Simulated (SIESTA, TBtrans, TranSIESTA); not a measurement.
# 1,4-butanediamine between two C chains (relaxed at zero bias, lead layers held): electron transport, part 4 of 5

Wanted: T(E) and the current-voltage curve of 1,4-butanediamine between two C chains (relaxed at zero bias, lead layers held). The current runs along the third cell vector; the first and last atoms are layers of the leads.

SIESTA 5.4.2, TranSIESTA 5.4.2 and TBtrans 5.4.2; PBE, numerical atomic orbitals (DZP), PseudoDojo norm-conserving files converted to PSML; Green functions with half-infinite leads (the session's first sound run).

So far, transmission at the Fermi level: 5.1e-4 in steps 5, 7 and 9.

### Step 10. Self-consistent junction under bias, case first run, bias 0.4 V

This step: PBE, numerical atomic orbitals (DZP), PseudoDojo norm-conserving files converted to PSML; open system by non-equilibrium Green functions (TranSIESTA 5.4.2).

The bias moves on to 0.4 V from the last converged density.

File DEV.fdf:

```
SystemLabel DEV
NumberOfAtoms 34
NumberOfSpecies 3
%block ChemicalSpeciesLabel
  1 6 C
  2 7 N
  3 1 H
%endblock ChemicalSpeciesLabel
LatticeConstant 1.0 Ang
%block LatticeVectors
  9.000000 0.000000 0.000000
  0.000000 9.000000 0.000000
  0.000000 0.000000 27.873233
%endblock LatticeVectors
AtomicCoordinatesFormat Ang
%block AtomicCoordinatesAndAtomicSpecies
  4.500000 4.500000 0.640000 1
  4.500000 4.500000 1.920000 1
  4.500000 4.500000 3.200000 1
  4.500000 4.500000 4.480000 1
  4.500000 4.500000 5.760000 1
  4.500000 4.500000 7.040000 1
  4.481886 4.500001 8.357734 1
  4.983786 4.500003 9.593892 1
  3.953012 4.500007 10.752047 2
  3.322266 5.333634 10.706898 3
  3.322270 3.666376 10.706908 3
  5.432571 5.387819 11.900555 3
  5.432575 3.612213 11.900565 3
  4.765677 4.500016 12.012110 1
  4.002750 4.500022 13.341373 1
  3.335467 5.396690 13.411485 3
  3.335462 3.603358 13.411490 3
  5.664536 3.603355 14.461742 3
  5.664537 5.396688 14.461742 3
  4.997251 4.500022 14.531858 1
  4.234324 4.500022 15.861114 1
  3.567425 3.612221 15.972669 3
  3.567434 5.387828 15.972676 3
  5.677738 3.666382 17.166315 3
  5.677738 5.333640 17.166330 3
  5.047003 4.500011 17.121187 2
  4.016267 4.499999 18.279548 1
  4.518079 4.500002 19.515162 1
  4.500000 4.500000 20.833233 1
  4.500000 4.500000 22.113233 1
  4.500000 4.500000 23.393233 1
  4.500000 4.500000 24.673233 1
  4.500000 4.500000 25.953233 1
  4.500000 4.500000 27.233233 1
%endblock AtomicCoordinatesAndAtomicSpecies
XC.Functional GGA
XC.Authors PBE
PAO.BasisSize DZP
PAO.EnergyShift 0.01 Ry
PAO.SplitNorm 0.15
Mesh.Cutoff 300 Ry
ElectronicTemperature 300 K
Spin non-polarized
MaxSCFIterations 120
SCF.MustConverge true
SCF.DM.Tolerance 0.002
SCF.H.Tolerance 0.03 eV
TS.SCF.DM.Tolerance 0.0001
TS.SCF.H.Tolerance 3.675e-04 Ry
SCF.Mixer.Method Pulay
SCF.Mixer.Weight 0.1
SCF.Mixer.History 4
WriteMullikenPop 1
%block kgrid.MonkhorstPack
  1 0 0 0.0
  0 1 0 0.0
  0 0 6 0.0
%endblock kgrid.MonkhorstPack
%block TS.Elecs
  Left
  Right
%endblock TS.Elecs
%block TS.Elec.Left
  HS ELEC.TSHS
  DM-init bulk
  chemical-potential Left
  semi-inf-direction -A3
  electrode-position 1
  bulk true
  Eta 0.0001 eV
  Out-of-core true
  tbt.Out-of-core false
%endblock TS.Elec.Left
%block TS.Elec.Right
  HS ELEC.TSHS
  DM-init bulk
  chemical-potential Right
  semi-inf-direction +A3
  electrode-position end -1
  bulk true
  Eta 0.0001 eV
  Out-of-core true
  tbt.Out-of-core false
%endblock TS.Elec.Right
%block TS.ChemPots
  Left
  Right
%endblock TS.ChemPots
%block TS.ChemPot.Left
  mu V/2
  contour.eq
    begin
      C-Left
      T-Left
    end
%endblock TS.ChemPot.Left
%block TS.Contour.C-Left
  part circle
  from -40.0 eV + V/2 to -10 kT + V/2
  points 25
  method g-legendre
%endblock TS.Contour.C-Left
%block TS.Contour.T-Left
  part tail
  from prev to inf
  points 10
  method g-fermi
%endblock TS.Contour.T-Left
%block TS.ChemPot.Right
  mu -V/2
  contour.eq
    begin
      C-Right
      T-Right
    end
%endblock TS.ChemPot.Right
%block TS.Contour.C-Right
  part circle
  from -40.0 eV - V/2 to -10 kT - V/2
  points 25
  method g-legendre
%endblock TS.Contour.C-Right
%block TS.Contour.T-Right
  part tail
  from prev to inf
  points 10
  method g-fermi
%endblock TS.Contour.T-Right
TS.Elecs.Neglect.Principal true
TS.Contours.Eq.Pole 2.5 eV
%block TS.Contours.nEq
  neq
%endblock TS.Contours.nEq
%block TS.Contour.nEq.neq
  part line
  from -|V|/2 - 5 kT to |V|/2 + 5 kT
  delta 0.02 eV
  method mid-rule
%endblock TS.Contour.nEq.neq
SaveElectrostaticPotential true
DM.UseSaveDM true
SolutionMethod transiesta
TS.Voltage 0.4 eV
TS.SCF.dQ.Converge false
TS.Contours.nEq.Eta 0.005 eV
```

Launch:

```bash
$ OMP_NUM_THREADS=1 mpirun -n 4 siesta DEV.fdf > main.scf0.4.out
```

Output:

```text
[...]
initatomlists: Number of atoms, orbitals, and projectors:     34   346   236
siesta: k-grid: Number of k-points = 4
ts: Voltage                                         =    0.4000 Volts
Attempting to read DM, EDM from TSDE file... Succeeded...
InitMesh: MESH = 96 x 96 x 300 = 2764800
[...]
iscf     Eharris(eV)        E_KS(eV)     FreeEng(eV)     dDmax    Ef(eV) dHmax(eV)
[...]
ts-scf:    6    -5231.718096    -5231.577080    -5231.577080  0.003960 -4.533166  0.010193
ts-q:    52.158    22.365     1.626    22.365     1.623 -0.228E+00
[...]
ts-q:    52.159    22.365     1.627    22.365     1.623 -0.227E+00
ts-scf:    9    -5231.570085    -5231.570067    -5231.570067  0.000091 -4.533166  0.000769
[...]
SCF Convergence by DM+H criterion
max |DM_out - DM_in|         :     0.0000905461
max |H_out - H_in|      (eV) :     0.0007685518
     Q(TS) - Q(dev)          :    -0.2271716334
SCF cycle converged after 9 iterations
Total charge                  [Q]  :    101.77283
Excess charge                [dQ]  : -2.27172E-01
siesta:         Total =   -4003.596941
siesta:         Fermi =      -4.533166
dhscf: Vacuum level (max, mean) =    0.094290   -0.928167 eV
Job completed
```

It took 14 s on 4 MPI ranks of Arm Neoverse V1, shared host; peak memory 1.1 GiB.

Electrostatic, mean over the points within 1.5 Å of the atoms' projections. Table of potential energy less that at 0 V, bias 0.4 V by z:

z (Å), potential energy less that at 0 V, bias 0.4 V (eV) and a bar from the least value:
```
        0      0.200 ##############################
        1      0.196 ##############################
        2      0.191 #############################
        3      0.187 #############################
        4      0.184 #############################
        5      0.182 #############################
        6      0.181 #############################
        7      0.183 #############################
        8      0.178 ############################
        9      0.168 ############################
       10      0.155 ###########################
       11      0.122 ########################
       12      0.080 #####################
       13      0.037 ##################
       14     -0.002 ###############
       15     -0.041 ############
       16     -0.084 #########
       17     -0.126 #####
       18     -0.157 ###
       19     -0.169 ##
       20     -0.179 #
       21     -0.183 #
       22     -0.182 #
       23     -0.183 #
       24     -0.185 #
       25     -0.189 #
       26     -0.193 
       27     -0.198
```

The open region is not held to a fixed charge; it ends 0.23 electron under neutrality, which is much: levels can be shifted.

### Step 11. Transmission and current under bias, case first run, bias 0.4 V

This step: PBE, numerical atomic orbitals (DZP), PseudoDojo norm-conserving files converted to PSML; open system by non-equilibrium Green functions (TBtrans 5.4.2).

File TBT.fdf:

```
TS.Voltage 0.4 eV
%block TBT.k
  1 0 0 0.0
  0 1 0 0.0
  0 0 1 0.0
%endblock TBT.k
%block TBT.Contour.line
  from -2.0125 eV to 2.0125 eV
  delta 0.025 eV
  method mid-rule
%endblock TBT.Contour.line
TBT.T.Bulk true
TBT.DOS.Gf true
TBT.T.Eig 3
TBT.Elecs.Eta 0.0001 eV
TBT.DOS.A true
TBT.Current.Orb true
%include DEV.fdf
```

Launch:

```bash
$ OMP_NUM_THREADS=1 mpirun -n 4 tbtrans TBT.fdf > main.tbt0.4.out
```

Output:

```text
[set-up: chosen lines alone; mixer, timer, moment and ruler lines and repeats of a warning are left out throughout]
                           *  WELCOME TO TBtrans  *
reinit: Reading from file TBT.fdf
reinit: System Label: DEV
tbt: Number of transport k-points = 1
tbt: Electronic temperature (reference)             =  300.0000 K
tbt: Voltage                                        =    0.4000 Volts
tbt:           >> Electrodes <<
tbt: >> Left
tbt:   Chemical shift                               =    0.200000 eV
tbt:   Electronic temperature                       =  300.000000 K
[...]
tbt:   Electronic temperature                       =  300.000000 K
tbt:   Electrode self-energy imaginary Eta          =  0.1000E-03 eV
ts:              >> TBtrans contour <<
 Left principal cell is perfect!
 Right principal cell is perfect!
Region (22): [A]-device
  [ 7 -- 28 ]
  [ 1 -- 6 ]
  [ 7 -- 14 ]
  [ 29 -- 34 ]
  [ 21 -- 28 ]
Region (3): [TRI] device region
tbt: [memory] sum of electrode and sparse: 2.273 MB
tbt: Estimated file size of DEV.TBT.nc: 16.640 MB
[...]
Currents (ensure entire Fermi function window):
Left -> Right, V [V] / I [A]: 0.400000     V / 0.785013E-08 A
Left -> Right, V [V] / P [W]: 0.400000     V / -.139442E-08 W
```

The job ended after 3.3 s (4 MPI ranks; peak memory 0.19 GiB).

One spin; bias 0.4 V. Transmission against energy, zero at the mean Fermi level:

```csv
energy (eV),transmission
-2.000,3.7e-4
-1.900,3.0e-4
-1.800,2.5e-4
-1.700,2.0e-4
-1.600,1.7e-4
-1.500,1.5e-4
-1.400,1.4e-4
-1.300,1.3e-4
-1.200,1.2e-4
-1.100,1.3e-4
-1.000,1.3e-4
-0.900,1.4e-4
-0.800,1.6e-4
-0.700,1.8e-4
-0.600,2.1e-4
-0.500,2.4e-4
-0.400,2.8e-4
-0.300,3.2e-4
-0.200,3.7e-4
-0.100,4.3e-4
0.000,5.0e-4
0.100,5.8e-4
0.200,6.6e-4
0.300,7.6e-4
0.400,8.8e-4
0.500,0.00101
0.600,0.00116
0.700,0.00133
0.800,0.00153
0.900,0.00176
1.000,0.00204
1.100,0.00238
1.200,0.00279
1.300,0.00330
1.400,0.00394
1.500,0.00476
1.600,0.00584
1.700,0.00728
1.800,0.00927
1.900,0.0121
2.000,0.0162
```

The current is 15.7 nA for both spins, so I/V is 5.1e-4 G0. TBtrans prints one spin, half of that.

### Step 12. Transmission and current under bias, case first run, bias 0.7 V

The self-consistent run for this step, of the same form as before, is left out; it ended after 10 cycles with 0.23 electron out of balance.

TBT.fdf, as its differences from that of step 11:

```diff
@@ -1,2 +1,2 @@
-TS.Voltage 0.4 eV
+TS.Voltage 0.7 eV
 %block TBT.k
```

Launch:

```bash
$ OMP_NUM_THREADS=1 mpirun -n 4 tbtrans TBT.fdf > main.tbt0.7.out
```

Output:

```text
[set-up: chosen lines alone; mixer, timer, moment and ruler lines and repeats of a warning are left out throughout]
                           *  WELCOME TO TBtrans  *
reinit: Reading from file TBT.fdf
reinit: System Label: DEV
tbt: Number of transport k-points = 1
tbt: Electronic temperature (reference)             =  300.0000 K
tbt: Voltage                                        =    0.7000 Volts
tbt:           >> Electrodes <<
tbt: >> Left
tbt:   Chemical shift                               =    0.350000 eV
tbt:   Electronic temperature                       =  300.000000 K
[...]
tbt:   Electronic temperature                       =  300.000000 K
tbt:   Electrode self-energy imaginary Eta          =  0.1000E-03 eV
ts:              >> TBtrans contour <<
 Left principal cell is perfect!
 Right principal cell is perfect!
Region (22): [A]-device
  [ 7 -- 28 ]
  [ 1 -- 6 ]
  [ 7 -- 14 ]
  [ 29 -- 34 ]
  [ 21 -- 28 ]
Region (3): [TRI] device region
tbt: [memory] sum of electrode and sparse: 2.273 MB
tbt: Estimated file size of DEV.TBT.nc: 16.640 MB
[...]
Currents (ensure entire Fermi function window):
Left -> Right, V [V] / I [A]: 0.700000     V / 0.135002E-07 A
Left -> Right, V [V] / P [W]: 0.700000     V / -.386775E-08 W
```

Elapsed: 3.3 s, on 4 MPI ranks; peak memory 0.2 GiB.

One spin; bias 0.7 V. Table of transmission by energy, zero at the mean Fermi level:

energy (eV), transmission and a bar:
```
   -2.000     0.0003 
   -1.900     0.0003 
   -1.800     0.0002 
   -1.700     0.0002 
   -1.600     0.0001 
   -1.500     0.0001 
   -1.400     0.0001 
   -1.300     0.0001 
   -1.200     0.0001 
   -1.100     0.0001 
   -1.000     0.0001 
   -0.900     0.0001 
   -0.800     0.0001 
   -0.700     0.0002 
   -0.600     0.0002 
   -0.500     0.0002 
   -0.400     0.0003 
   -0.300     0.0003 
   -0.200     0.0004 
   -0.100     0.0004 #
    0.000     0.0005 #
    0.100     0.0006 #
    0.200     0.0006 #
    0.300     0.0007 #
    0.400     0.0009 #
    0.500     0.0010 ##
    0.600     0.0011 ##
    0.700     0.0013 ##
    0.800     0.0015 ###
    0.900     0.0017 ###
    1.000     0.0020 ###
    1.100     0.0024 ####
    1.200     0.0028 #####
    1.300     0.0033 ######
    1.400     0.0040 #######
    1.500     0.0048 ########
    1.600     0.0059 ##########
    1.700     0.0074 #############
    1.800     0.0095 #################
    1.900     0.0125 ######################
    2.000     0.0169 ##############################
```

The current is 27.0 nA for both spins, so I/V is 5.0e-4 G0. TBtrans prints one spin, half of that. By hand: Landauer's sum over the window from -0.35 to 0.35 eV: T at five even points is 2.8e-4, 3.6e-4, 4.8e-4, 6.2e-4, 8.0e-4, Simpson's rule gives a mean of 5.0e-4, and I ≈ 77.48 µS × 5.0e-4 × 0.7 V = 26.9 nA, with sharp Fermi edges.

### Step 13. Current against voltage, case first run

This step: PBE, numerical atomic orbitals (DZP), PseudoDojo norm-conserving files converted to PSML; open system by non-equilibrium Green functions (SIESTA post-processed).

The currents of all voltages are gathered, beside the estimate that a fixed zero-bias T(E) would give.

Current through one cell, both spins against bias:

```csv
bias (V),self-consistent (nA),from the zero-bias transmission (nA)
0.000,0,0
0.100,3.96,3.96
0.200,7.90,7.95
0.400,15.7,16.0
0.700,27.0,28.8
```

### Step 14. The open system under bias, case bias reversed, bias -0.1 V

This step: PBE, numerical atomic orbitals (DZP), PseudoDojo norm-conserving files converted to PSML; open system by non-equilibrium Green functions (TranSIESTA 5.4.2).

The bias is reversed, starting again from a zero-bias density: -0.1 V.

DEV.fdf, as its differences from that of step 10:

```diff
@@ -158,3 +158,3 @@
 SolutionMethod transiesta
-TS.Voltage 0.4 eV
+TS.Voltage -0.1 eV
 TS.SCF.dQ.Converge false
```

Launch:

```bash
$ OMP_NUM_THREADS=1 mpirun -n 4 siesta DEV.fdf > reverse.scf-0.1.out
```

Output:

```text
[...]
initatomlists: Number of atoms, orbitals, and projectors:     34   346   236
siesta: k-grid: Number of k-points = 4
ts: Voltage                                         =   -0.1000 Volts
Attempting to read DM, EDM from TSDE file... Succeeded...
InitMesh: MESH = 96 x 96 x 300 = 2764800
[...]
iscf     Eharris(eV)        E_KS(eV)     FreeEng(eV)     dDmax    Ef(eV) dHmax(eV)
[...]
ts-scf:    5    -5231.484164    -5231.538015    -5231.538015  0.002612 -4.533166  0.019727
ts-q:    52.158    22.365     1.624    22.365     1.625 -0.227E+00
[...]
ts-q:    52.158    22.365     1.624    22.365     1.625 -0.227E+00
ts-scf:    8    -5231.572132    -5231.571399    -5231.571399  0.000074 -4.533166  0.000579
[...]
SCF Convergence by DM+H criterion
max |DM_out - DM_in|         :     0.0000737654
max |H_out - H_in|      (eV) :     0.0005785175
     Q(TS) - Q(dev)          :    -0.2274607305
SCF cycle converged after 8 iterations
Total charge                  [Q]  :    101.77254
Excess charge                [dQ]  : -2.27461E-01
siesta:         Total =   -4003.598272
siesta:         Fermi =      -4.533166
dhscf: Vacuum level (max, mean) =   -0.055575   -0.928755 eV
Job completed
```

It took 13 s on 4 MPI ranks; peak memory 1 GiB.

Electrostatic, mean over the points within 1.5 Å of the atoms' projections. Table of potential energy less that at 0 V, bias -0.1 V by z:

```csv
z (Å),"potential energy less that at 0 V, bias -0.1 V (eV)"
0,-0.0500
1,-0.0489
2,-0.0479
3,-0.0469
4,-0.0460
5,-0.0454
6,-0.0453
7,-0.0457
8,-0.0447
9,-0.0419
10,-0.0389
11,-0.0303
12,-0.0198
13,-0.00901
14,6.6e-4
15,0.0106
16,0.0213
17,0.0319
18,0.0397
19,0.0424
20,0.0451
21,0.0458
22,0.0455
23,0.0457
24,0.0464
25,0.0473
26,0.0483
27,0.0494
```

The open region is not held to a fixed charge; it ends 0.23 electron under neutrality, which is much: levels can be shifted.

### Step 15. Transmission and current under bias, case bias reversed, bias -0.1 V

This step: PBE, numerical atomic orbitals (DZP), PseudoDojo norm-conserving files converted to PSML; open system by non-equilibrium Green functions (TBtrans 5.4.2).

TBT.fdf, as its differences from that of step 12:

```diff
@@ -1,2 +1,2 @@
-TS.Voltage 0.7 eV
+TS.Voltage -0.1 eV
 %block TBT.k
```

Launch:

```bash
$ OMP_NUM_THREADS=1 mpirun -n 4 tbtrans TBT.fdf > reverse.tbt-0.1.out
```

Output:

```text
[set-up: chosen lines alone; mixer, timer, moment and ruler lines and repeats of a warning are left out throughout]
                           *  WELCOME TO TBtrans  *
reinit: Reading from file TBT.fdf
reinit: System Label: DEV
tbt: Number of transport k-points = 1
tbt: Electronic temperature (reference)             =  300.0000 K
tbt: Voltage                                        =   -0.1000 Volts
tbt:           >> Electrodes <<
tbt: >> Left
tbt:   Chemical shift                               =   -0.050000 eV
tbt:   Electronic temperature                       =  300.000000 K
[...]
tbt:   Electronic temperature                       =  300.000000 K
tbt:   Electrode self-energy imaginary Eta          =  0.1000E-03 eV
ts:              >> TBtrans contour <<
 Left principal cell is perfect!
 Right principal cell is perfect!
Region (22): [A]-device
  [ 7 -- 28 ]
  [ 1 -- 6 ]
  [ 7 -- 14 ]
  [ 29 -- 34 ]
  [ 21 -- 28 ]
Region (3): [TRI] device region
tbt: [memory] sum of electrode and sparse: 2.273 MB
tbt: Estimated file size of DEV.TBT.nc: 16.640 MB
[...]
Currents (ensure entire Fermi function window):
Left -> Right, V [V] / I [A]: -.100000     V / -.197890E-08 A
Left -> Right, V [V] / P [W]: -.100000     V / -.107487E-09 W
```

The job ended after 3.3 s (4 MPI ranks; peak memory 0.2 GiB).

One spin; bias -0.1 V. Table of transmission by energy, zero at the mean Fermi level:

```csv
energy (eV),transmission
-2.000,3.9e-4
-1.900,3.2e-4
-1.800,2.6e-4
-1.700,2.2e-4
-1.600,1.8e-4
-1.500,1.6e-4
-1.400,1.4e-4
-1.300,1.4e-4
-1.200,1.3e-4
-1.100,1.3e-4
-1.000,1.4e-4
-0.900,1.5e-4
-0.800,1.7e-4
-0.700,1.9e-4
-0.600,2.1e-4
-0.500,2.5e-4
-0.400,2.8e-4
-0.300,3.3e-4
-0.200,3.8e-4
-0.100,4.4e-4
0.000,5.1e-4
0.100,5.9e-4
0.200,6.7e-4
0.300,7.7e-4
0.400,8.9e-4
0.500,0.00102
0.600,0.00117
0.700,0.00134
0.800,0.00154
0.900,0.00177
1.000,0.00205
1.100,0.00238
1.200,0.00279
1.300,0.00330
1.400,0.00393
1.500,0.00474
1.600,0.00580
1.700,0.00722
1.800,0.00916
1.900,0.0119
2.000,0.0159
```

The current is -3.96 nA for both spins, so I/V is 5.1e-4 G0. TBtrans prints one spin, half of that. By hand: Landauer's sum over the window from -0.05 to 0.05 eV: T at five even points is 4.7e-4, 4.9e-4, 5.1e-4, 5.3e-4, 5.5e-4, Simpson's rule gives a mean of 5.1e-4, and I ≈ 77.48 µS × 5.1e-4 × -0.1 V = -3.95 nA, with sharp Fermi edges.

### Step 16. Transmission and current under bias, case bias reversed, bias -0.2 V

The self-consistent run for this step, of the same form as before, is left out; it ended after 8 cycles with 0.23 electron out of balance.

TBT.fdf, as its differences from that of step 15:

```diff
@@ -1,2 +1,2 @@
-TS.Voltage -0.1 eV
+TS.Voltage -0.2 eV
 %block TBT.k
```

Launch:

```bash
$ OMP_NUM_THREADS=1 mpirun -n 4 tbtrans TBT.fdf > reverse.tbt-0.2.out
```

Output:

```text
[set-up: chosen lines alone; mixer, timer, moment and ruler lines and repeats of a warning are left out throughout]
                           *  WELCOME TO TBtrans  *
reinit: Reading from file TBT.fdf
reinit: System Label: DEV
tbt: Number of transport k-points = 1
tbt: Electronic temperature (reference)             =  300.0000 K
tbt: Voltage                                        =   -0.2000 Volts
tbt:           >> Electrodes <<
tbt: >> Left
tbt:   Chemical shift                               =   -0.100000 eV
tbt:   Electronic temperature                       =  300.000000 K
[...]
tbt:   Electronic temperature                       =  300.000000 K
tbt:   Electrode self-energy imaginary Eta          =  0.1000E-03 eV
ts:              >> TBtrans contour <<
 Left principal cell is perfect!
 Right principal cell is perfect!
Region (22): [A]-device
  [ 7 -- 28 ]
  [ 1 -- 6 ]
  [ 7 -- 14 ]
  [ 29 -- 34 ]
  [ 21 -- 28 ]
Region (3): [TRI] device region
tbt: [memory] sum of electrode and sparse: 2.273 MB
tbt: Estimated file size of DEV.TBT.nc: 16.640 MB
[...]
Currents (ensure entire Fermi function window):
Left -> Right, V [V] / I [A]: -.200000     V / -.395050E-08 A
Left -> Right, V [V] / P [W]: -.200000     V / -.426238E-09 W
```

Run time: 3.3 s. Hardware: 4 MPI ranks; peak memory 0.21 GiB.

One spin; bias -0.2 V. Table of transmission by energy, zero at the mean Fermi level:

```csv
energy (eV),transmission
-2.000,3.9e-4
-1.900,3.1e-4
-1.800,2.6e-4
-1.700,2.1e-4
-1.600,1.8e-4
-1.500,1.6e-4
-1.400,1.4e-4
-1.300,1.3e-4
-1.200,1.3e-4
-1.100,1.3e-4
-1.000,1.4e-4
-0.900,1.5e-4
-0.800,1.7e-4
-0.700,1.9e-4
-0.600,2.1e-4
-0.500,2.4e-4
-0.400,2.8e-4
-0.300,3.3e-4
-0.200,3.8e-4
-0.100,4.4e-4
0.000,5.1e-4
0.100,5.8e-4
0.200,6.7e-4
0.300,7.7e-4
0.400,8.9e-4
0.500,0.00101
0.600,0.00116
0.700,0.00133
0.800,0.00153
0.900,0.00177
1.000,0.00205
1.100,0.00238
1.200,0.00279
1.300,0.00330
1.400,0.00393
1.500,0.00475
1.600,0.00581
1.700,0.00723
1.800,0.00918
1.900,0.0119
2.000,0.0160
```

The current is -7.90 nA for both spins, so I/V is 5.1e-4 G0. TBtrans prints one spin, half of that.

(Part 4 of 5 ends here.)

[Logs are printed without paths, hosts, clocks, repeated set-up lines and the standing remarks that a program may print on its own settings, such as how far it seeks lower states.]

[Hosts, paths, dates, database ids (printed as entryN), source tags and the programs' standing remarks are cut or masked in the printed files.]

[The hand estimate by Mott's formula is printed only where it lies within 25 % of the full integral.]
